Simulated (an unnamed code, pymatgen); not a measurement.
# What does NbSi look like in a diffractometer?

Space group F-43m (no. 216), a = 5.7634 Å.

```
site  atom    x    y    z
  4a    Nb    0    0    0
  4c    Si  1/4  1/4  1/4
```

A made-up structure: cell and coordinates come from a PBE relaxation of a made-up starting structure.

Q: Which lines appear with neutrons of λ = 2.52 Å between 5° and 80°, and how strong are they (lines of intensity 0.5 or more; isotropic B of 1 Å² (Nb) and 0.99 Å² (Si))?

```tsv
2θ (°)	d (Å)	I	hkl
44.502	3.3275	86.8	111
51.856	2.8817	6.2	200
76.392	2.0377	100.0	220
```

The strongest lines are 220 at 76.39°, 111 at 44.50° and 200 at 51.86°. These are simulated lines (pymatgen; kinematic powder neutron diffraction, constant wavelength, bound coherent scattering lengths of natural elements, Lorentz factor 1/(sin² θ cos θ), nuclear scattering alone).

Intensity goes as |F|² × multiplicity × Lorentz factor, with F = Σ b exp(−B s²) × Σ exp 2πi(hx + ky + lz) over the elements, s = sin θ/λ (b in fm):

| hkl | s (Å⁻¹) | Nb: b·T × phase sum | Si: b·T × phase sum | abs F | m | L | I |
| --- | --- | --- | --- | --- | --- | --- | --- |
| 220 | 0.245 | 6.64 × (4.00) | 3.91 × (4.00) | 42.2 | 12 | 3.3 | 100.0 |
| 111 | 0.150 | 6.90 × (4.00) | 4.06 × (0.00-4.00i) | 32.0 | 8 | 7.5 | 86.8 |
| 200 | 0.174 | 6.84 × (4.00) | 4.03 × (-4.00) | 11.3 | 6 | 5.8 | 6.2 |

For 220, |F| is 100 % of what all atoms in phase would give; for 200 it is 26 %.

Wall times of the underlying runs (NbSi), all on 4 threads of Arm Neoverse V2, shared host:

| program | run | level | atoms | k-mesh | cutoff | wall time |
| --- | --- | --- | --- | --- | --- | --- |
| pymatgen | neutron powder pattern | – | – | – | – | 1.2 s |
| unnamed code | cell relaxation | PBE | 2 | 8×8×8 | 420 eV | 1.7 s |

[Logs are printed without paths, hosts, clocks, repeated set-up lines and the standing remarks that a program may print on its own settings, such as how far it seeks lower states.]

[A formula made up here can match a known compound.]
